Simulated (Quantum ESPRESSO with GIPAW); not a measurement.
## CsB3H8: NMR parameters from first principles

Aim: the magnetic shielding of every site in CsB3H8.

Calculated with Quantum ESPRESSO with GIPAW 8.0dev (patched build); DFT, PBEsol, plane-wave PAW (pslibrary 1.0.0 recipes), scalar-relativistic, GIPAW; a patched development version of the program.

## 1. The structure

The structure is orthorhombic, space group Cmcm (No. 63). Conventional cell: a = 7.493 Å, b = 8.738 Å, c = 9.121 Å, α = 90.00°, β = 90.00°, γ = 90.00°. Cs has 18 H at 3.03 to 3.50 Å and 11 B at 3.59 to 3.95 Å nearest. B has 12 H at 1.22 to 3.72 Å and 2 B at 1.77 to 1.79 Å and 4 Cs at 3.59 to 3.95 Å nearest. B has 14 H at 1.22 to 3.83 Å and 2 B at 1.77 Å and 3 Cs at 3.73 to 3.80 Å nearest. H has 3 B at 1.22 to 2.62 Å and 10 H at 1.95 to 3.46 Å and 3 Cs at 3.32 to 3.43 Å nearest. Nearest to H lie 3 B at 1.22 to 2.58 Å and 7 H at 2.03 to 3.00 Å and 2 Cs at 3.03 to 3.22 Å. Nearest to H lie 3 B at 1.27 to 2.59 Å and 10 H at 1.95 to 3.36 Å and 1 Cs at 3.50 Å. Farther neighbours are not listed.

The cell is a computed entry of the Materials Project; it need not be the form that is stable at ambient conditions.

This structure had its atoms relaxed beforehand (DFT, PBEsol, plane-wave PAW (pslibrary 1.0.0 recipes), Quantum ESPRESSO with GIPAW), starting from the database entry, since shieldings follow bond lengths closely.

## 2. Ground state

The shielding is a linear response of the occupied states, which this run provides. It is converged far beyond what an energy needs, since the response uses the wavefunctions themselves. No empty states are asked for: the response is solved without them. The mesh has a spacing of 0.37 Å⁻¹ at most. The PAW files were made with ld1.x from the pslibrary 1.0.0 recipes, with GIPAW reconstruction switched on (the recipe of Cs slightly mended, as the packaged one fails to give a sound file).

scf.in reads:

```
&control
  calculation = 'scf'
  prefix = 'x'
  outdir = './tmp/'
  pseudo_dir = './'
/
&system
  ibrav = 0
  nat = 24
  ntyp = 3
  ecutwfc = 55
  ecutrho = 330
  nbnd = 26
/
&electrons
  conv_thr = 1.0d-10
  mixing_beta = 0.7
  electron_maxstep = 100
/
ATOMIC_SPECIES
  Cs 132.905 Cs.pbesol-spnd-kjpaw_psl.1.0.0-gipaw.UPF
  B 10.810 B.pbesol-n-kjpaw_psl.1.0.0-gipaw.UPF
  H 1.008 H.pbesol-kjpaw_psl.1.0.0-gipaw.UPF
CELL_PARAMETERS angstrom
  3.74674200 -4.36898300 0.00000000
  3.74674200 4.36898300 0.00000000
  0.00000000 0.00000000 9.12136700
ATOMIC_POSITIONS crystal
  Cs 0.67740122 0.32259878 0.25000000
  Cs 0.32259878 0.67740122 0.75000000
  B 0.27908337 0.72091663 0.15183074
  B 0.72091663 0.27908337 0.84816926
  B 0.27908337 0.72091663 0.34816926
  B 0.72091663 0.27908337 0.65183074
  B 0.10413947 0.89586053 0.25000000
  B 0.89586053 0.10413947 0.75000000
  H 0.52712356 0.19741896 0.89504452
  H 0.19741896 0.52712356 0.10495548
  H 0.52712356 0.19741896 0.60495548
  H 0.19741896 0.52712356 0.39504452
  H 0.80258104 0.47287644 0.89504452
  H 0.47287644 0.80258104 0.10495548
  H 0.80258104 0.47287644 0.60495548
  H 0.47287644 0.80258104 0.39504452
  H 0.89168869 0.83735806 0.25000000
  H 0.83735806 0.89168869 0.75000000
  H 0.16264194 0.10831131 0.25000000
  H 0.10831131 0.16264194 0.75000000
  H 0.14623907 0.85376093 0.40572006
  H 0.85376093 0.14623907 0.59427994
  H 0.14623907 0.85376093 0.09427994
  H 0.85376093 0.14623907 0.90572006
K_POINTS automatic
  3 3 2 0 0 0
```

Run with:

```sh
$ mpirun -np 4 pw.x -nk 4 -in scf.in > scf.out
```

Log:

```text
using ibrav=0 with symmetry is DISCOURAGED, use correct ibrav instead

     bravais-lattice index     =            0
     lattice parameter (alat)  =      10.8764  a.u.
     unit-cell volume          =    2015.2117 (a.u.)^3
     number of atoms/cell      =           24
     number of atomic types    =            3
     number of electrons       =        52.00
     number of Kohn-Sham states=           26
     kinetic-energy cutoff     =      55.0000  Ry
     charge density cutoff     =     330.0000  Ry
     scf convergence threshold =      1.0E-10
     mixing beta               =       0.7000
     number of iterations used =            8  plain     mixing
     Exchange-correlation= SLA-PW-PSX-PSC
                           (   1   4  10   8   0   0   0)
[...]
Cs                9.00   132.90500     Cs( 1.00)
     B                 3.00    10.81000     B ( 1.00)
     H                 1.00     1.00800     H ( 1.00)

      8 Sym. Ops., with inversion, found ( 4 have fractional translation)
[...]
number of k points=     8
[...]
Dense  grid:   203973 G-vectors     FFT dimensions: (  64,  64, 100)

     Smooth grid:   111055 G-vectors     FFT dimensions: (  54,  54,  90)

     Initial potential from superposition of free atoms

     starting charge      51.9201, renormalised to      52.0000
     Starting wfcs are   50 randomized atomic wfcs

     Self-consistent Calculation

     iteration #  1     ecut=    55.00 Ry     beta= 0.70
     Davidson diagonalization with overlap
     ethr =  1.00E-02,  avg # of iterations =  2.0

     total energy              =    -904.39062658 Ry
     estimated scf accuracy    <       2.22880557 Ry

     iteration #  2     ecut=    55.00 Ry     beta= 0.70
     Davidson diagonalization with overlap
     ethr =  4.29E-03,  avg # of iterations =  2.0

     total energy              =    -904.82868539 Ry
     estimated scf accuracy    <       0.54015555 Ry

     iteration #  3     ecut=    55.00 Ry     beta= 0.70
     Davidson diagonalization with overlap
     ethr =  1.04E-03,  avg # of iterations =  2.0

     total energy              =    -904.94384793 Ry
     estimated scf accuracy    <       0.01226073 Ry

[...]
total energy              =    -904.94547434 Ry
[...]
iteration # 10     ecut=    55.00 Ry     beta= 0.70
     Davidson diagonalization with overlap
     ethr =  8.43E-12,  avg # of iterations =  3.2

     total energy              =    -904.94547434 Ry
     estimated scf accuracy    <          9.4E-10 Ry

     iteration # 11     ecut=    55.00 Ry     beta= 0.70
     Davidson diagonalization with overlap
     ethr =  1.82E-12,  avg # of iterations =  2.4

     End of self-consistent calculation
     [one-electron energies left out]

!    total energy              =    -904.94547434 Ry
     total all-electron energy =    -31450.922387 Ry
     estimated scf accuracy    <          9.6E-12 Ry

     The total energy is the sum of the following terms:
     one-electron contribution =     -36.76124789 Ry
     hartree contribution      =      34.53585711 Ry
     xc contribution           =     -70.56363537 Ry
     ewald contribution        =     -88.82782134 Ry
     one-center paw contrib.   =    -743.32862686 Ry

     convergence has been achieved in  11 iterations
[...]
JOB DONE.
```

Elapsed: 29 s, on 4 MPI ranks of Arm Neoverse V2, shared host; peak memory 1.5 GiB.

It converged in 11 cycles to an estimated accuracy of 1e-11 Ry, on 8 irreducible k-points.

[end of part 1 of 2]

[Banner, clock, file and message-heading lines were taken out of the pw.x and gipaw.x logs.]

[Logs are printed without paths, hosts, clocks, repeated set-up lines and the standing remarks that a program may print on its own settings, such as how far it seeks lower states.]

[Hosts, paths, dates, database ids (printed as entryN), source tags and the programs' standing remarks are cut or masked in the printed files.]

[Where no reference line passes its bar on scatter, no shift is given, so a measured shift of this compound may stand uncompared.]
